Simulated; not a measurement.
# A defect in a wire: (2,2) C nanotube, N in place of one C, part 3 of 5

Aim: how much does this defect scatter, and at which energies?

DFT PBE, plane waves, PAW; relaxation of a wire's period (the session's first sound run).

So far. Step 2 (Relaxation of atoms and period): The cell's length comes to 2.582 Å with spin left out. Step 3 (The wire at its relaxed period): At the computed energy nearest the Fermi level there are 2 channels a spin.

## (4) Relaxation of the scattering region

This step: DFT PBE, plane waves, PAW; relaxation of a junction in a wire, ends held.

System of this step: (2,2) C nanotube, N in place of one C. The cell holds 72 atoms: 71 C and 1 N. Cell: a = 9.512 Å, b = 9.512 Å, c = 23.241 Å, α = 90.0°, β = 90.0°, γ = 90.0°. Regions: held atoms, 48 atoms (48 C); free atoms, 24 atoms (23 C and 1 N). Vacuum lies along a and b. The structure's axis is c.

24 atoms at the defect are free to relax, while 48 stay where the perfect wire has them, so that the ends still repeat as a lead. The cutoff is set under the files' recommended one to save time.

Contents of input.yaml:

```yaml
crystal:
  lattice:
    - [9.512, 0.0, 0.0]
    - [0.0, 9.512, 0.0]
    - [0.0, 0.0, 23.2406333292]
  atoms:
    - { symbol: C, position: [0.622146589, 0.583644674, 0.0] }
    - { symbol: C, position: [0.634852157, 0.438581394, 0.0] }
    - { symbol: C, position: [0.416355326, 0.622146589, 0.055555556] }
    - { symbol: C, position: [0.561418606, 0.634852157, 0.055555556] }
    - { symbol: C, position: [0.438581394, 0.365147843, 0.055555556] }
    - { symbol: C, position: [0.583644674, 0.377853411, 0.055555556] }
    - { symbol: C, position: [0.365147843, 0.561418606, 0.0] }
    - { symbol: C, position: [0.377853411, 0.416355326, 0.0] }
    - { symbol: C, position: [0.622146589, 0.583644674, 0.111111111] }
    - { symbol: C, position: [0.634852157, 0.438581394, 0.111111111] }
    - { symbol: C, position: [0.416355326, 0.622146589, 0.166666667] }
    - { symbol: C, position: [0.561418606, 0.634852157, 0.166666667] }
    - { symbol: C, position: [0.438581394, 0.365147843, 0.166666667] }
    - { symbol: C, position: [0.583644674, 0.377853411, 0.166666667] }
    - { symbol: C, position: [0.365147843, 0.561418606, 0.111111111] }
    - { symbol: C, position: [0.377853411, 0.416355326, 0.111111111] }
    - { symbol: C, position: [0.622146589, 0.583644674, 0.222222222] }
    - { symbol: C, position: [0.634852157, 0.438581394, 0.222222222] }
    - { symbol: C, position: [0.416355326, 0.622146589, 0.277777778] }
    - { symbol: C, position: [0.561418606, 0.634852157, 0.277777778] }
    - { symbol: C, position: [0.438581394, 0.365147843, 0.277777778] }
    - { symbol: C, position: [0.583644674, 0.377853411, 0.277777778] }
    - { symbol: C, position: [0.365147843, 0.561418606, 0.222222222] }
    - { symbol: C, position: [0.377853411, 0.416355326, 0.222222222] }
    - { symbol: C, position: [0.622146589, 0.583644674, 0.333333333] }
    - { symbol: C, position: [0.634852157, 0.438581394, 0.333333333] }
    - { symbol: C, position: [0.416355326, 0.622146589, 0.388888889] }
    - { symbol: C, position: [0.561418606, 0.634852157, 0.388888889] }
    - { symbol: C, position: [0.438581394, 0.365147843, 0.388888889] }
    - { symbol: C, position: [0.583644674, 0.377853411, 0.388888889] }
    - { symbol: C, position: [0.365147843, 0.561418606, 0.333333333] }
    - { symbol: C, position: [0.377853411, 0.416355326, 0.333333333] }
    - { symbol: C, position: [0.622146589, 0.583644674, 0.444444444] }
    - { symbol: C, position: [0.634852157, 0.438581394, 0.444444444] }
    - { symbol: C, position: [0.416355326, 0.622146589, 0.5] }
    - { symbol: "N", position: [0.561418606, 0.634852157, 0.5], spin: 0.3 }
    - { symbol: C, position: [0.438581394, 0.365147843, 0.5] }
    - { symbol: C, position: [0.583644674, 0.377853411, 0.5] }
    - { symbol: C, position: [0.365147843, 0.561418606, 0.444444444] }
    - { symbol: C, position: [0.377853411, 0.416355326, 0.444444444] }
    - { symbol: C, position: [0.622146589, 0.583644674, 0.555555556] }
    - { symbol: C, position: [0.634852157, 0.438581394, 0.555555556] }
    - { symbol: C, position: [0.416355326, 0.622146589, 0.611111111] }
    - { symbol: C, position: [0.561418606, 0.634852157, 0.611111111] }
    - { symbol: C, position: [0.438581394, 0.365147843, 0.611111111] }
    - { symbol: C, position: [0.583644674, 0.377853411, 0.611111111] }
    - { symbol: C, position: [0.365147843, 0.561418606, 0.555555556] }
    - { symbol: C, position: [0.377853411, 0.416355326, 0.555555556] }
    - { symbol: C, position: [0.622146589, 0.583644674, 0.666666667] }
    - { symbol: C, position: [0.634852157, 0.438581394, 0.666666667] }
    - { symbol: C, position: [0.416355326, 0.622146589, 0.722222222] }
    - { symbol: C, position: [0.561418606, 0.634852157, 0.722222222] }
    - { symbol: C, position: [0.438581394, 0.365147843, 0.722222222] }
    - { symbol: C, position: [0.583644674, 0.377853411, 0.722222222] }
    - { symbol: C, position: [0.365147843, 0.561418606, 0.666666667] }
    - { symbol: C, position: [0.377853411, 0.416355326, 0.666666667] }
    - { symbol: C, position: [0.622146589, 0.583644674, 0.777777778] }
    - { symbol: C, position: [0.634852157, 0.438581394, 0.777777778] }
    - { symbol: C, position: [0.416355326, 0.622146589, 0.833333333] }
    - { symbol: C, position: [0.561418606, 0.634852157, 0.833333333] }
    - { symbol: C, position: [0.438581394, 0.365147843, 0.833333333] }
    - { symbol: C, position: [0.583644674, 0.377853411, 0.833333333] }
    - { symbol: C, position: [0.365147843, 0.561418606, 0.777777778] }
    - { symbol: C, position: [0.377853411, 0.416355326, 0.777777778] }
    - { symbol: C, position: [0.622146589, 0.583644674, 0.888888889] }
    - { symbol: C, position: [0.634852157, 0.438581394, 0.888888889] }
    - { symbol: C, position: [0.416355326, 0.622146589, 0.944444444] }
    - { symbol: C, position: [0.561418606, 0.634852157, 0.944444444] }
    - { symbol: C, position: [0.438581394, 0.365147843, 0.944444444] }
    - { symbol: C, position: [0.583644674, 0.377853411, 0.944444444] }
    - { symbol: C, position: [0.365147843, 0.561418606, 0.888888889] }
    - { symbol: C, position: [0.377853411, 0.416355326, 0.888888889] }
magnetization:
  spin_polarized: true
kpoints:
  mp_grid: { grid: [1, 1, 1] }
scf:
  occupations: { method: fermi_dirac, width: 0.1 }
hamiltonian:
  xc: pbe
relax:
  constraints:
    - { sites: [0, 1, 2, 3, 4, 5, 6, 7, 8, 9, 10, 11, 12, 13, 14, 15, 16, 17, 18, 19, 20, 21, 22, 23, 48, 49, 50, 51, 52, 53, 54, 55, 56, 57, 58, 59, 60, 61, 62, 63, 64, 65, 66, 67, 68, 69, 70, 71] }
  f_tol: 0.07
  max_steps: 30
basis:
  ecutwfc: "340 eV"
```

On the command line:

```console
$ dft run input.yaml --threads 8 --pin off --max-ram 16384MiB --backend cpu --events-out ev --progress --plain --runs-dir out
```

Numbers of over 12 decimals in the logs are rounded to 6 here.

The program printed:

```text
[...]
Warning: crystal.symmetry: narrowed to the stabiliser of the relax constraints — unitary ops 2 → 1; lowered at sites 24, 25, 30, 31, 48, 49, 54, 55 (the operations that carried what is held of a site onto what its image site leaves free; the constrained walk keeps no symmetry that its constraints do not admit)
[...]
Crystal: 72 atoms, lattice volume = 2102.769 Å³
Basis set: ecut = 340 eV, 29909 PW (Γ), exchange–correlation on 120×120×288 points (8 copies of the dense FFT grid, shifted against one another)
Bands: 217, of which v1, the nominal top of the filled ones, is band 145 counted from 1 (144 counted from 0)
Symmetry: 1 space group operations
k-points: 1
[...]
Starting moments: Σ|m| = 0.3 μB on 1 of 72 sites
[...]
SCF iter   1: F=—  HF=-18156.232867 eV  |F-HF|=—  |Δ(HF+E_count)|=         —  Δρ=3.38e-2 (↑3.37e-2 ↓3.38e-2)  dr2=1.05e2  dr2_m=3.10e-2  M=0.056 μB ∫|m|=0.117 μB  β_m=0.30  ethr=3.10e-3  ⟨swp⟩=10.0  Hψ=2718  notcnv=0  defer=41
[...]
spin=Collinear: Resta preconditioning applied to the charge; magnetization (m = ρ↑ − ρ↓) channel mixes plain (no charge-response kernel on spin).
SCF iter   2: F=—  HF=-18133.074269 eV  |F-HF|=—  |Δ(HF+E_count)|=    2.32e1  Δρ=2.19e-2 (↑2.17e-2 ↓2.19e-2)  dr2=5.69e1  dr2_m=2.02e-2  M=0.020 μB ∫|m|=0.082 μB  β_m=0.30  ethr=3.10e-3  ⟨swp⟩=4.5  Hψ=1143  notcnv=0  defer=73
[...]
spin=Collinear: LDOS preconditioning applied to the charge; magnetization (m = ρ↑ − ρ↓) channel mixes plain (no charge-response kernel on spin).
SCF iter   3: F=—  HF=-18125.587736 eV  |F-HF|=—  |Δ(HF+E_count)|=    7.49e0  Δρ=1.38e-2 (↑1.37e-2 ↓1.38e-2)  dr2=2.07e1  dr2_m=9.96e-3  M=0.036 μB ∫|m|=0.107 μB  β_m=0.30  ethr=3.10e-3  ⟨swp⟩=4.0  Hψ=724  notcnv=0  defer=73
[...]
SCF iter   8: F=—  HF=-18120.900695 eV  |F-HF|=—  |Δ(HF+E_count)|=   5.87e-3  Δρ=6.19e-4 (↑4.76e-4 ↓6.19e-4)  dr2=9.63e-2  dr2_m=7.75e-4  M=0.039 μB ∫|m|=0.053 μB  β_m=0.30  ethr=1.08e-4  ⟨swp⟩=1.0  Hψ=500  notcnv=0  defer=74
[...]
spin-set hold released at iteration 8 (site moments contracting): the magnetisation degrees of freedom join the quasi-Newton model from the next iteration; the mixer history was flushed
SCF iter   9: F=—  HF=-18120.902959 eV  |F-HF|=—  |Δ(HF+E_count)|=   2.26e-3  Δρ=4.66e-4 (↑3.46e-4 ↓4.66e-4)  dr2=5.71e-2  dr2_m=4.77e-4  M=0.040 μB ∫|m|=0.053 μB  β_m=0.64  ethr=3.33e-5  ⟨swp⟩=1.0  Hψ=360  notcnv=0  defer=74
[...]
SCF iter  26: F=-18120.914771 eV  HF=-18120.914771 eV  |F-HF|=1.95e-7  |Δ(HF+E_count)|=   3.83e-6  Δρ=3.36e-6 (↑3.36e-6 ↓3.20e-6)  dr2=3.88e-8  dr2_m=2.02e-7  M=0.728 μB ∫|m|=0.922 μB  ethr=2.02e-10  ⟨swp⟩=3.0  Hψ=863  notcnv=0
at 7 of the mixer's solves, the last at iteration 20, it left a direction of its history that read negative out of its fit and stepped the other way along it
SCF 1 converged in 26 iterations: F = -18120.914771 eV  dr2 = 3.88e-8
[...]
relax step   1: F+E_penalty+E_count = -18120.91477101 eV  Δ(F+E_penalty+E_count) = +0.000e0 eV  max|allowed force component| = 1.194e0 eV/Å  Δτ_max = 0.0000 Å  (26 SCF iters, dr2 threshold 1.00e-4 eV, accepted)
[...]
Starting moments: Σ|m| = 0.3 μB on 1 of 72 sites; this step starts from the density that it was given
[...]
SCF iter   8: F=-18121.019175 eV  HF=-18121.019175 eV  |F-HF|=4.36e-9  |Δ(HF+E_count)|=   1.24e-6  Δρ=3.01e-6 (↑2.84e-6 ↓3.01e-6)  dr2=2.09e-7  dr2_m=1.33e-7  M=0.645 μB ∫|m|=0.877 μB  ethr=5.17e-10  ⟨swp⟩=1.0  Hψ=1103  notcnv=0
SCF 2 converged in 8 iterations: F = -18121.019175 eV  dr2 = 2.09e-7
[...]
relax step   2: F+E_penalty+E_count = -18121.01917549 eV  Δ(F+E_penalty+E_count) = -1.044e-1 eV  max|allowed force component| = 6.847e-1 eV/Å  Δτ_max = 0.0348 Å  (8 SCF iters, dr2 threshold 8.91e-5 eV, accepted)
SCF iter   1: F=—  HF=-18121.126654 eV  |F-HF|=—  |Δ(HF+E_count)|=         —  Δρ=1.73e-3 (↑1.71e-3 ↓1.73e-3)  dr2=1.78e-1  dr2_m=3.89e-3  M=0.552 μB ∫|m|=0.841 μB  β_m=0.30  ethr=3.97e-4  ⟨swp⟩=4.0  Hψ=1152  notcnv=0  defer=74
[...]
SCF iter  14: F=-18121.086604 eV  HF=-18121.086604 eV  |F-HF|=1.93e-8  |Δ(HF+E_count)|=   3.38e-7  Δρ=1.15e-6 (↑1.15e-6 ↓1.11e-6)  dr2=5.17e-8  dr2_m=1.81e-8  M=0.311 μB ∫|m|=0.511 μB  ethr=2.38e-11  ⟨swp⟩=1.0  Hψ=1397  notcnv=0
SCF 3 converged in 14 iterations: F = -18121.086604 eV  dr2 = 5.17e-8
relax step   3: F+E_penalty+E_count = -18121.08660418 eV  Δ(F+E_penalty+E_count) = -6.743e-2 eV  max|allowed force component| = 3.075e-1 eV/Å  Δτ_max = 0.0621 Å  (14 SCF iters, dr2 threshold 2.93e-5 eV, accepted)
[...]
relax step   4: F+E_penalty+E_count = -18121.07353733 eV  Δ(F+E_penalty+E_count) = +1.307e-2 eV  max|allowed force component| = 5.105e-1 eV/Å  Δτ_max = 0.0343 Å  (9 SCF iters, dr2 threshold 1.91e-5 eV, rejected (line search))
[...]
relax step   5: F+E_penalty+E_count = -18121.09917554 eV  Δ(F+E_penalty+E_count) = -1.257e-2 eV  max|allowed force component| = 1.279e-1 eV/Å  Δτ_max = 0.0167 Å  (18 SCF iters, accepted)
[...]
relax step   6: F+E_penalty+E_count = -18121.10604568 eV  Δ(F+E_penalty+E_count) = -6.870e-3 eV  max|allowed force component| = 2.570e-1 eV/Å  Δτ_max = 0.0438 Å  (20 SCF iters, accepted)
[...]
relax step   7: F+E_penalty+E_count = -18121.10967156 eV  Δ(F+E_penalty+E_count) = -3.626e-3 eV  max|allowed force component| = 7.819e-2 eV/Å  Δτ_max = 0.0091 Å  (6 SCF iters, dr2 threshold 1.14e-5 eV, accepted)
SCF iter   1: F=—  HF=-18121.111639 eV  |F-HF|=—  |Δ(HF+E_count)|=         —  Δρ=2.72e-4 (↑2.63e-4 ↓2.72e-4)  dr2=5.24e-3  dr2_m=5.99e-6  M=0.001 μB ∫|m|=0.002 μB  β_m=0.30  ethr=2.17e-5  ⟨swp⟩=2.0  Hψ=806  notcnv=0  defer=74
[...]
SCF iter   7: F=-18121.110790 eV  HF=-18121.110790 eV  |F-HF|=1.67e-8  |Δ(HF+E_count)|=   1.32e-7  Δρ=6.11e-7 (↑6.09e-7 ↓6.11e-7)  dr2=5.79e-8  dr2_m=1.55e-10  M=0.001 μB ∫|m|=0.002 μB  ethr=3.46e-11  ⟨swp⟩=4.0  Hψ=1304  notcnv=0
[...]
SCF 8 converged in 7 iterations: F = -18121.110790 eV  dr2 = 5.79e-8
relax step   8: F+E_penalty+E_count = -18121.11078986 eV  Δ(F+E_penalty+E_count) = -1.118e-3 eV  max|allowed force component| = 3.344e-2 eV/Å  Δτ_max = 0.0083 Å  (7 SCF iters, accepted)
SCF converged after 7 iterations
Magnetization: 0.0008 μB (144.5004 up, 144.4996 down)
Absolute magnetization: 0.0015 μB (∫|ρ↑−ρ↓|, with the PAW one-centre terms)
[...]
Per-site moments (μB) at R_I (Å): [(9.475961217061643e-7, 0.571364), (-1.6083579761918648e-6, 0.571364), (-1.0831468947450245e-6, 0.571364), (1.3450602125481357e-6, 0.571364), (-4.884031523163624e-7, 0.571364), (9.521973032298083e-7, 0.571364), (2.9366639878418903e-6, 0.571364), (-2.891102607987252e-6, 0.571364), (-3.2254645259529754e-6, 0.571364), (1.997956055966572e-6, 0.571364), (5.64977596860027e-6, 0.571364), (- [...]
Free energy (F): -18121.110790 eV
[...]
Internal energy: -18120.416578 eV  (E = F + TS)
E sigma→0 (E₀):  -18120.763684 eV
Entropy (-TS):   -0.694212 eV (-9.642 meV/atom)
Fermi energy:    -0.946868 eV
[...]
--- Forces (eV/Å), atoms counted from 1 ---
  atom   1  C      0.00245008     0.10817558    -0.00068833
  atom   2  C     -0.00019257    -0.10408543     0.00090374
  atom   3  C     -0.08723410     0.00607831     0.00294774
  atom   4  C      0.10115488     0.00308600     0.00059336
  atom   5  C     -0.10613450    -0.00667185     0.02279682
  atom   6  C      0.08975530    -0.00201173    -0.00639785
  atom   7  C      0.00491803     0.06371328     0.00047941
  atom   8  C     -0.02185528    -0.06802907    -0.00187839
  atom   9  C      0.01862978     0.07039027    -0.00826111
  atom  10  C     -0.00787583    -0.07027727     0.01220145
  atom  11  C     -0.14512040     0.00542979    -0.00685151
  atom  12  C      0.16858440     0.00507734     0.06734195
  atom  13  C     -0.14226343    -0.00408563     0.04139705
  atom  14  C      0.13552683    -0.00489419     0.01444578
  atom  15  C      0.00940271     0.11110978     0.01444196
  atom  16  C     -0.00422415    -0.11075934    -0.01706855
  atom  17  C      0.04254147     0.13346700    -0.03726576
  atom  18  C     -0.01516963    -0.14163695     0.05211972
  atom  19  C     -0.22549646    -0.05983879     0.26514201
  atom  20  C      0.17369226     0.06191128     0.37880116
  atom  21  C     -0.21497485    -0.05726804     0.12611114
  atom  22  C      0.26278934     0.09347786     0.23648398
  atom  23  C      0.00409864     0.10469638     0.06769242
  atom  24  C     -0.02422577    -0.11991469    -0.01985635
  atom  25  C      0.00784417    -0.01542280     0.00760263
  atom  26  C     -0.00223558     0.00452480    -0.01001518
  atom  27  C     -0.01421258    -0.00635302     0.01225942
  atom  28  C      0.00562813    -0.01070013    -0.00478741
  atom  29  C      0.00006185     0.00598451    -0.01524357
  atom  30  C      0.01045616     0.00120617     0.01866775
  atom  31  C      0.00154757     0.00515735    -0.01271597
  atom  32  C     -0.00399660     0.00163468     0.01204805
  atom  33  C      0.00440223    -0.00546190     0.01218838
  atom  34  C      0.00710437     0.00295919    -0.01739967
  atom  35  C     -0.02609116     0.02594673    -0.00290068
  atom  36  N      0.03343615     0.00942442    -0.00272364
  atom  37  C     -0.02855050     0.00603860     0.00166480
  atom  38  C      0.00048361     0.01157965     0.00154363
  atom  39  C      0.00955774    -0.01337114    -0.00112075
  atom  40  C     -0.01544428     0.00087101     0.00421070
[...]
atom  61  C     -0.15054566    -0.00222895    -0.04468847
  atom  62  C      0.13937052    -0.00110498    -0.02264801
  atom  63  C     -0.00160243     0.12901307    -0.03023146
  atom  64  C     -0.00994324    -0.12960145     0.02905195
  atom  65  C      0.01861975     0.07486725     0.00518475
  atom  66  C     -0.00707864    -0.07111074    -0.01023843
  atom  67  C     -0.08599207     0.00638417    -0.00499046
  atom  68  C      0.09926332     0.00321011     0.00164556
  atom  69  C     -0.10636272    -0.00595548    -0.01971986
  atom  70  C      0.09007047    -0.00264586     0.00413773
  atom  71  C      0.00857156     0.10837576    -0.01144859
  atom  72  C     -0.00597654    -0.10972415     0.01701873
  max |Σ_I F_I| component: 1.99e-4 eV/Å
--- Relaxed structure (8 steps of the walk, 7 accepted, 0 SCFs on fresh bases) ---
  F+E_penalty+E_count = -18121.11078986 eV   max|allowed force component| = 3.344e-2 eV/Å
  atoms:
    - { symbol: C, position: [0.622146589, 0.583644674, 0.0] }
    - { symbol: C, position: [0.634852157, 0.438581394, 0.0] }
    - { symbol: C, position: [0.416355326, 0.622146589, 0.055556] }
    - { symbol: C, position: [0.561418606, 0.634852157, 0.055556] }
    - { symbol: C, position: [0.438581394, 0.365147843, 0.055556] }
    - { symbol: C, position: [0.583644674, 0.377853411, 0.055556] }
    - { symbol: C, position: [0.365147843, 0.561418606, 0.0] }
    - { symbol: C, position: [0.377853411, 0.416355326, 0.0] }
    - { symbol: C, position: [0.622146589, 0.583644674, 0.111111] }
    - { symbol: C, position: [0.634852157, 0.438581394, 0.111111] }
    - { symbol: C, position: [0.416355326, 0.622146589, 0.166667] }
    - { symbol: C, position: [0.561418606, 0.634852157, 0.166667] }
    - { symbol: C, position: [0.438581394, 0.365147843, 0.166667] }
    - { symbol: C, position: [0.583644674, 0.377853411, 0.166667] }
    - { symbol: C, position: [0.365147843, 0.561418606, 0.111111] }
    - { symbol: C, position: [0.377853411, 0.416355326, 0.111111] }
    - { symbol: C, position: [0.622146589, 0.583644674, 0.222222] }
    - { symbol: C, position: [0.634852157, 0.438581394, 0.222222] }
    - { symbol: C, position: [0.416355326, 0.622146589, 0.277778] }
    - { symbol: C, position: [0.561418606, 0.634852157, 0.277778] }
    - { symbol: C, position: [0.438581394, 0.365147843, 0.277778] }
    - { symbol: C, position: [0.583644674, 0.377853411, 0.277778] }
    - { symbol: C, position: [0.365147843, 0.561418606, 0.222222] }
    - { symbol: C, position: [0.377853411, 0.416355326, 0.222222] }
    - { symbol: C, position: [0.621729, 0.584745, 0.334029] }
    - { symbol: C, position: [0.634057, 0.439402, 0.333892] }
    - { symbol: C, position: [0.415588, 0.618842, 0.389903] }
    - { symbol: C, position: [0.560686, 0.636722, 0.390311] }
    - { symbol: C, position: [0.438071, 0.361405, 0.389447] }
    - { symbol: C, position: [0.584261, 0.378191, 0.389551] }
    - { symbol: C, position: [0.365454, 0.560398, 0.333689] }
    - { symbol: C, position: [0.378152, 0.415360, 0.333448] }
    - { symbol: C, position: [0.616821, 0.582279, 0.446303] }
    - { symbol: C, position: [0.633343, 0.438164, 0.445689] }
    - { symbol: C, position: [0.413486, 0.614004, 0.500203] }
    - { symbol: N, position: [0.563670, 0.649782, 0.500249] }
    - { symbol: C, position: [0.436395, 0.352294, 0.500173] }
    - { symbol: C, position: [0.582187, 0.376090, 0.500191] }
    - { symbol: C, position: [0.364586, 0.556719, 0.445513] }
    - { symbol: C, position: [0.378546, 0.409421, 0.444982] }
    - { symbol: C, position: [0.617228, 0.581942, 0.554150] }
[...]
- { symbol: C, position: [0.438581394, 0.365147843, 0.833333] }
    - { symbol: C, position: [0.583644674, 0.377853411, 0.833333] }
    - { symbol: C, position: [0.365147843, 0.561418606, 0.777778] }
    - { symbol: C, position: [0.377853411, 0.416355326, 0.777778] }
    - { symbol: C, position: [0.622146589, 0.583644674, 0.888889] }
    - { symbol: C, position: [0.634852157, 0.438581394, 0.888889] }
    - { symbol: C, position: [0.416355326, 0.622146589, 0.944444] }
    - { symbol: C, position: [0.561418606, 0.634852157, 0.944444] }
    - { symbol: C, position: [0.438581394, 0.365147843, 0.944444] }
    - { symbol: C, position: [0.583644674, 0.377853411, 0.944444] }
    - { symbol: C, position: [0.365147843, 0.561418606, 0.888889] }
    - { symbol: C, position: [0.377853411, 0.416355326, 0.888889] }
```

The job ended after 3.1 min (8 threads of Intel Xeon at 2.70GHz, shared host; peak memory 2.2 GiB).

The steps of the relaxation:

| step | energy less that of the first step (eV) | largest force component (eV/Å) |
| --- | --- | --- |
| 1 | 0.0000 | 1.1943 |
| 2 | -0.1044 | 0.6847 |
| 3 | -0.1718 | 0.3075 |
| 4 | -0.1588 | 0.5105 |
| 5 | -0.1844 | 0.1279 |
| 6 | -0.1913 | 0.2570 |
| 7 | -0.1949 | 0.0782 |
| 8 | -0.1960 | 0.0334 |

Relaxation step 4 was tried and not accepted.

The atoms that moved most (Å):

| atom | dx | dy | dz | length |
| --- | --- | --- | --- | --- |
| N36 | 0.021 | 0.142 | 0.006 | 0.144 |
| C37 | -0.021 | -0.122 | 0.004 | 0.124 |
| C35 | -0.027 | -0.077 | 0.005 | 0.082 |
| C33 | -0.051 | -0.013 | 0.043 | 0.068 |
| C40 | 0.007 | -0.066 | 0.012 | 0.067 |
| C48 | 0.007 | -0.062 | -0.004 | 0.063 |
| C41 | -0.047 | -0.016 | -0.033 | 0.059 |
| C39 | -0.005 | -0.045 | 0.025 | 0.051 |

Numbers from this step:

```yaml
energy_at_zero_smearing: -18120.7637 eV
total_moment: 0 μB
absolute_moment: 0 μB
```

The largest force component on a free atom ends at 0.033 eV/Å, under the limit of 0.07. N ends nearest to C at 1.47 Å, C at 1.50 Å and C at 1.50 Å.

(Part 3 of 5 ends here.)

[Logs are printed without paths, hosts, clocks, repeated set-up lines and the standing remarks that a program may print on its own settings, such as how far it seeks lower states.]

[Hosts, paths, dates, database ids (printed as entryN), source tags and the programs' standing remarks are cut or masked in the printed files.]
